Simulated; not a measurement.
```xyz
6
Lattice="3.369 0.000 0.000 -1.685 2.918 0.000 0.000 0.000 27.901" Properties=species:S:1:pos:R:3 subject="2H-TaSSe bilayer (AA) in a perpendicular field" method="plane-wave DFT, PBE-D3(BJ), built-in PAW (and 1 further level or step)" program="unnamed code" settings_of_one_run="cutoff 420 eV, 18×18×1 k-mesh, smearing width 0.02585 eV, 2 layers, stack 2H-TaSSe bilayer (AA)" cost="9 runs, 6.7 min in all on 4 threads of Intel Xeon Platinum 8259CL at 2.50GHz (Skylake/Cascade Lake), shared host (the runs of this entry)" notes="The program’s warnings: xc potential rough in thin density. There is no gap over 0.03 eV, with or without the field. The first relaxation ran with spin and lost its moment, and the later runs have none; other magnetic states were not tried. Spin-orbit coupling is left out, which matters for the bands of elements this heavy." gap_without_field="none" work_function_upper_face="5.74 eV" step_between_the_vacuum_levels="0.264 eV" equivalent_conductor_thickness_atoms_held="12.0 Å"
Se    0.000    1.945    9.000
Ta    0.000    0.000   10.734
S     0.000    1.945   12.242
Se    0.000    1.945   15.657
Ta    0.000    0.000   17.381
S     0.000    1.945   18.901
```

[Logs are printed without paths, hosts, clocks, repeated set-up lines and the standing remarks that a program may print on its own settings, such as how far it seeks lower states.]

[Hosts, paths, dates, database ids (printed as entryN), source tags and the programs' standing remarks are cut or masked in the printed files.]

[Maps of the electrostatic potential energy from the program leave out the sawtooth potential of an applied field or a dipole correction, so their vacuum need not be flat; planar profiles and work functions include it.]
